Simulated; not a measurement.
# Current across vacuum gaps: V(110) / 4.0 Å vacuum / V(110) and others, part 2 of 2

Aim: how fast does the conductance fall with the vacuum gap, starting from V(110) / 4.0 Å vacuum / V(110)?

unnamed code; plane-wave DFT, PBE, PAW files; density and current solved under bias between two reservoirs (Landauer), atoms on ideal sites; PAW set soft_1.

So far. Step 2 (The sweep at 4.0 Å): I/V at 0.4 V is 0.2607 G0 per cell. The conductance at 0 V is 1.5 times that: the 0 V transmission averaged over ±0.2 eV is 0.38; the step from there to 0.26 is the change of the transmission under bias.

## (3) Gap of 5.5 Å, plane to plane

The electrodes are moved to 5.5 Å; the physical settings stay.

The cell differs from the one that the last finished run ended in (c 65.074 → 66.574 Å).

Input file input.yaml:

```yaml
crystal:
  lattice:
    - [1.513, -2.1397051199, 0.0]
    - [1.513, 2.1397051199, 0.0]
    - [0.0, 0.0, 66.5735126372]
  atoms:
    - { symbol: V, position: [0.0, 0.0, 0.1051469229] }
    - { symbol: V, position: [0.5, 0.5, 0.1372874099] }
    - { symbol: V, position: [0.0, 0.0, 0.169427897] }
    - { symbol: V, position: [0.5, 0.5, 0.201568384] }
    - { symbol: V, position: [0.0, 0.0, 0.233708871] }
    - { symbol: V, position: [0.5, 0.5, 0.2658493581] }
    - { symbol: V, position: [0.0, 0.0, 0.2979898451] }
    - { symbol: V, position: [0.5, 0.5, 0.3301303321] }
    - { symbol: V, position: [0.0, 0.0, 0.3622708192] }
    - { symbol: V, position: [0.5, 0.5, 0.3944113062] }
    - { symbol: V, position: [0.0, 0.0, 0.4265517933] }
    - { symbol: V, position: [0.5, 0.5, 0.4586922803] }
    - { symbol: V, position: [0.5, 0.5, 0.5413077197] }
    - { symbol: V, position: [0.0, 0.0, 0.5734482067] }
    - { symbol: V, position: [0.5, 0.5, 0.6055886938] }
    - { symbol: V, position: [0.0, 0.0, 0.6377291808] }
    - { symbol: V, position: [0.5, 0.5, 0.6698696679] }
    - { symbol: V, position: [0.0, 0.0, 0.7020101549] }
    - { symbol: V, position: [0.5, 0.5, 0.7341506419] }
    - { symbol: V, position: [0.0, 0.0, 0.766291129] }
    - { symbol: V, position: [0.5, 0.5, 0.798431616] }
    - { symbol: V, position: [0.0, 0.0, 0.830572103] }
    - { symbol: V, position: [0.5, 0.5, 0.8627125901] }
    - { symbol: V, position: [0.0, 0.0, 0.8948530771] }
kpoints:
  mp_grid: { grid: [8, 8, 1] }
hamiltonian:
  xc: pbe
  pseudopotentials: { kind: paw, paw: { folder: soft_1 } }
scf:
  occupations: { method: fermi_dirac, width: 0.1 }
  max_iter: 80
output:
  current_voltage:
    leads: [[5, 7], [17, 19]]
    bias: [0.4, 0.8]
    kmesh: [18, 18]
    de: 0.036
    electrode_ends: [11, 12]
  write_potential: true
  write_density: true
  volumetric_format: npy
```

Run with:

```
dft run input.yaml --threads 8 --pin off --max-ram 15360MiB --backend cpu --events-out ev --progress --plain --runs-dir out
```

Numbers of over 12 decimals in the logs are rounded to 6 here.

Output:

```text
[...]
Crystal: 24 atoms, lattice volume = 431.047 Å³
Basis set: ecut = 420 eV, 8437 PW (Γ)
Bands: 188, of which v1, the nominal top of the filled ones, is band 156 counted from 1 (155 counted from 0)
Symmetry: 8 space group operations
[...]
k-points: 21 of 64
[...]
SCF iter   1: F=—  HF=-69910.910831 eV  |F-HF|=—  |Δ(HF+E_count)|=         —  Δρ=1.04e-1  dr2=1.16e3  ethr=3.10e-3  ⟨swp⟩=8.6  Hψ=16706  notcnv=0
[...]
SCF iter  18: F=-69894.499576 eV  HF=-69894.499576 eV  |F-HF|=2.69e-9  |Δ(HF+E_count)|=   5.44e-9  Δρ=1.54e-6  dr2=1.69e-8  ethr=3.21e-11  ⟨swp⟩=22.5  Hψ=20747  notcnv=0
SCF 1 converged in 18 iterations: F = -69894.499576 eV  dr2 = 1.69e-8
[...]
bias +0 V, iteration  1: dr2 1.63e-1 eV, mean Fermi level 11.4319 eV
bias +0 V, iteration  2: dr2 7.83e-4 eV, mean Fermi level 11.4331 eV
bias +0 V, iteration  3: dr2 5.02e-4 eV, mean Fermi level 11.4315 eV
bias +0 V, iteration  4: dr2 2.83e-5 eV, mean Fermi level 11.4324 eV
bias +0 V, iteration  5: dr2 1.33e-5 eV, mean Fermi level 11.4326 eV
bias +0 V, iteration  6: dr2 3.32e-6 eV, mean Fermi level 11.4327 eV
bias +0 V, iteration  7: dr2 1.20e-7 eV, mean Fermi level 11.4327 eV
bias +0 V, iteration  8: dr2 3.52e-8 eV, mean Fermi level 11.4328 eV
bias +0.4 V, iteration  1: dr2 1.59e3 eV, mean Fermi level 11.4531 eV
bias +0.4 V, iteration  2: dr2 2.24e2 eV, mean Fermi level 11.4363 eV
bias +0.4 V, iteration  3: dr2 4.01e0 eV, mean Fermi level 11.4355 eV
bias +0.4 V, iteration  4: dr2 2.20e-2 eV, mean Fermi level 11.4339 eV
bias +0.4 V, iteration  5: dr2 3.83e-3 eV, mean Fermi level 11.4341 eV
bias +0.4 V, iteration  6: dr2 2.66e-4 eV, mean Fermi level 11.4339 eV
bias +0.4 V, iteration  7: dr2 4.35e-4 eV, mean Fermi level 11.4338 eV
bias +0.4 V, iteration  8: dr2 6.55e-6 eV, mean Fermi level 11.4338 eV
bias +0.4 V, iteration  9: dr2 1.69e-6 eV, mean Fermi level 11.4338 eV
bias +0.4 V, iteration 10: dr2 7.41e-8 eV, mean Fermi level 11.4337 eV
bias +0.8 V, iteration  1: dr2 5.91e-1 eV, mean Fermi level 11.4340 eV
bias +0.8 V, iteration  2: dr2 4.27e-2 eV, mean Fermi level 11.4359 eV
bias +0.8 V, iteration  3: dr2 2.57e-3 eV, mean Fermi level 11.4358 eV
bias +0.8 V, iteration  4: dr2 4.24e-4 eV, mean Fermi level 11.4359 eV
bias +0.8 V, iteration  5: dr2 9.11e-4 eV, mean Fermi level 11.4358 eV
bias +0.8 V, iteration  6: dr2 1.22e-4 eV, mean Fermi level 11.4359 eV
bias +0.8 V, iteration  7: dr2 2.46e-6 eV, mean Fermi level 11.4359 eV
bias +0.8 V, iteration  8: dr2 3.17e-7 eV, mean Fermi level 11.4359 eV
bias +0.8 V, iteration  9: dr2 6.26e-7 eV, mean Fermi level 11.4359 eV
bias +0.8 V, iteration 10: dr2 1.17e-8 eV, mean Fermi level 11.4359 eV
transmission: 318 of 3094 steps passed
transmission: 624 of 3094 steps passed
[...]
transmission: 3094 of 3094 steps passed
[...]
SCF converged after 18 iterations
Free energy (F): -69894.499576 eV
[...]
Internal energy: -69893.115478 eV  (E = F + TS)
E sigma→0 (E₀):  -69893.807527 eV
Entropy (-TS):   -1.384098 eV (-57.671 meV/atom)
Fermi energy:    11.428956 eV
[...]
--- Band table (eV; the first three rows and the last of 21) ---
  k-point 0: bands = [... 152 lower, 11.7103, 11.7103, 11.7204, 11.7209, 11.7233, 11.7834, 11.7843, 11.7916, ... 28 higher]
  k-point 1: bands = [... 152 lower, 11.4694, 11.4734, 11.5151, 11.5613, 11.5613, 11.6068, 11.6101, 11.6195, ... 28 higher]
  k-point 2: bands = [... 152 lower, 11.0649, 11.0958, 11.1078, 11.1079, 11.1686, 11.1770, 11.2219, 11.2231, ... 28 higher]
  k-point 20: bands = [... 152 lower, 12.3731, 12.3780, 12.4308, 12.4313, 12.8581, 12.8661, 12.8819, 12.8858, ... 28 higher]
--- Current–voltage curve ---
[...]
electrodes : end at 30.54 and 36.04 Å
  density    : 389 bands, filled at a thermal energy of 1.000e-1 eV; current at 300 K
[...]
At 0 V the conductance is 1.2339e-5 S, 1.9058e14 S/m².
```

It took 11 min on 8 threads of Arm Neoverse V2, shared host; peak memory 9.9 GiB.

This step gave:

```
free energy                               : -69894.4996 eV
energy at zero smearing                   : -69893.8075 eV
Fermi energy                              : 11.43 eV
conductance at 0 V                        : 1.91e14 S/m²
conductance at 0 V per cell               : 0.1593 G₀
current at 0.4 V                          : 2.51e-6 A
voltage drop at 0.4 V                     : 0.3770 V
current at 0.8 V                          : 2.26e-6 A
voltage drop at 0.8 V                     : 0.7758 V
I/V at the lowest positive bias, per cell : 0.08104 G₀
```

Cell area 6.475 Å². The current through one cell, I by bias:

| bias (V) | current through one cell, I (μA) |
| --- | --- |
| 0.000 | 0 |
| 0.400 | 2.51 |
| 0.800 | 2.26 |

Curves for up to five of the biases; the window between the two Fermi levels is ±V/2. Table of transmission per spin, zone mean by energy, zero at the mean Fermi level; read off at these points:

| energy (eV) | 0 V | 0.4 V | 0.8 V |
| --- | --- | --- | --- |
| -0.684 | - | - | 0.0562 |
| -0.612 | - | - | 0.0482 |
| -0.540 | - | - | 0.0461 |
| -0.504 | - | - | 0.0463 |
| -0.432 | - | 0.0928 | 0.0596 |
| -0.360 | - | 0.105 | 0.0590 |
| -0.288 | 0.182 | 0.0923 | 0.0536 |
| -0.216 | 0.193 | 0.0865 | 0.0443 |
| -0.180 | 0.178 | 0.0968 | 0.0390 |
| -0.108 | 0.164 | 0.0914 | 0.0384 |
| -0.036 | 0.153 | 0.0804 | 0.0278 |
| 0.000 | 0.161 | 0.0772 | 0.0267 |
| 0.036 | 0.162 | 0.0683 | 0.0142 |
| 0.072 | 0.163 | 0.0680 | 0.0240 |
| 0.108 | 0.143 | 0.0847 | 0.0215 |
| 0.180 | 0.111 | 0.0719 | 0.0200 |
| 0.216 | 0.127 | 0.0656 | 0.0223 |
| 0.288 | 0.119 | 0.0546 | 0.0430 |
| 0.360 | - | 0.0397 | 0.0530 |
| 0.432 | - | 0.0446 | 0.0484 |
| 0.504 | - | - | 0.0527 |
| 0.540 | - | - | 0.0555 |
| 0.612 | - | - | 0.0551 |
| 0.684 | - | - | 0.0470 |

Table of open channels of the leads at 0 V, zone mean by energy, zero at the Fermi level:

| energy (eV) | channels left | channels right |
| --- | --- | --- |
| -0.288 | 1.84 | 1.84 |
| -0.252 | 1.98 | 1.98 |
| -0.216 | 2.00 | 2.00 |
| -0.180 | 1.95 | 1.95 |
| -0.144 | 1.91 | 1.91 |
| -0.108 | 1.92 | 1.92 |
| -0.072 | 1.78 | 1.78 |
| -0.036 | 1.73 | 1.73 |
| 0.000 | 1.70 | 1.70 |
| 0.036 | 1.67 | 1.67 |
| 0.072 | 1.60 | 1.60 |
| 0.108 | 1.55 | 1.55 |
| 0.144 | 1.43 | 1.43 |
| 0.180 | 1.34 | 1.34 |
| 0.216 | 1.29 | 1.29 |
| 0.252 | 1.14 | 1.14 |
| 0.288 | 1.09 | 1.09 |

The Hartree potential energy less that at 0 V, planar mean by z:

| z (Å) | 0.4 V (eV) | 0.8 V (eV) |
| --- | --- | --- |
| 0 | -2.7e-4 | 0.00181 |
| 2 | 0.0813 | 0.165 |
| 4 | 0.161 | 0.325 |
| 6 | 0.205 | 0.410 |
| 8 | 0.201 | 0.403 |
| 10 | 0.201 | 0.403 |
| 12 | 0.200 | 0.403 |
| 14 | 0.200 | 0.402 |
| 16 | 0.198 | 0.400 |
| 18 | 0.195 | 0.397 |
| 20 | 0.195 | 0.396 |
| 22 | 0.193 | 0.395 |
| 24 | 0.196 | 0.397 |
| 26 | 0.190 | 0.387 |
| 28 | 0.187 | 0.380 |
| 30 | 0.177 | 0.359 |
| 32 | 0.102 | 0.191 |
| 34 | -0.0689 | -0.165 |
| 36 | -0.194 | -0.384 |
| 38 | -0.186 | -0.365 |
| 40 | -0.187 | -0.376 |
| 42 | -0.190 | -0.386 |
| 44 | -0.187 | -0.387 |
| 46 | -0.186 | -0.388 |
| 48 | -0.188 | -0.391 |
| 50 | -0.192 | -0.393 |
| 52 | -0.197 | -0.396 |
| 54 | -0.198 | -0.396 |
| 56 | -0.199 | -0.397 |
| 58 | -0.199 | -0.396 |
| 60 | -0.200 | -0.398 |
| 62 | -0.181 | -0.361 |
| 64 | -0.105 | -0.208 |
| 66 | -0.0236 | -0.0450 |

I/V at 0.4 V is 0.08104 G0 per cell, against 0.2607 at 4 Å. The conductance at 0 V is 2.0 times that: the 0 V transmission averaged over ±0.2 eV is 0.16; the step from there to 0.081 is the change of the transmission under bias.

By hand for the two widest gaps: β = ln(0.261/0.0810) / (5.5 − 4) Å = 0.779 Å⁻¹, and ħ²β²/8m = 0.9525 eV Å² × β² = 0.578 eV.

## (4) Differences of the sweep at 4.0 Å

This step: plane-wave DFT, PBE, PAW files; density and current solved under bias between two reservoirs (Landauer), differences of the sweep; PAW set soft_1.

The dI/dV by differences by bias:

| bias (V) | dI/dV by differences (G0 a cell) |
| --- | --- |
| 0.200 | 0.261 |
| 0.600 | 0.0157 |

## (5) Differences of the sweep at 5.5 Å

Table of dI/dV by differences by bias:

| bias (V) | dI/dV by differences (G0 a cell) |
| --- | --- |
| 0.200 | 0.0810 |
| 0.600 | -0.00810 |

## (6) The decay with the gap

This step: plane-wave DFT, PBE, PAW files; density and current solved under bias between two reservoirs (Landauer), atoms on ideal sites; fit of ln against the gap; PAW set soft_1.

Table of conductance at 0 V by gap:

| gap (Å) | conductance at 0 V (S/m²) |
| --- | --- |
| 4.000 | 4.8e14 |
| 5.500 | 1.9e14 |

Current at 0.8 V against gap:

| gap (Å) | current at 0.8 V (μA) |
| --- | --- |
| 4.000 | 8.57 |
| 5.500 | 2.26 |

## (7) Results

```yaml
i_v_at_0p4_v_gap_4_a: 0.2607 G0 per cell
i_v_at_0p4_v_gap_5p5_a: 0.08104 G0 per cell
decay_constant_beta_between_the_two_widest_gaps: 0.779 Å⁻¹
apparent_barrier_2beta_2_8m_from_the_widest_gaps: 0.578 eV
```

Between the two widest gaps the current (at 0.4 V) falls by a factor of 2.2 per ångström (β = 0.78 Å⁻¹), an apparent barrier of 0.58 eV. The gaps are counted from plane to plane of nuclei. That is far under a work function; overlap of the surface potentials can't be assumed to explain it, and resonant states of the two faces may carry the current. The conductance at 0 V is 1.5 times I/V at 4 Å and 2.0 times I/V at 5.5 Å. At 5.5 Å the 0 V transmission averaged over ±0.2 eV is 0.16; the step from there to 0.081 is the change of the transmission under bias. The decay is taken from the current. At 0.8 V the share of the bias that falls between the cuts in the two leads rises from 90 % at 4 Å to 97.0 % at 5.5 Å. On every other k-point the current at 4 Å differs by up to 6.9 % (at 0.4 V), a sign, though no proof, that the mesh serves.

[Logs are printed without paths, hosts, clocks, repeated set-up lines and the standing remarks that a program may print on its own settings, such as how far it seeks lower states.]

[Hosts, paths, dates, database ids (printed as entryN), source tags and the programs' standing remarks are cut or masked in the printed files.]
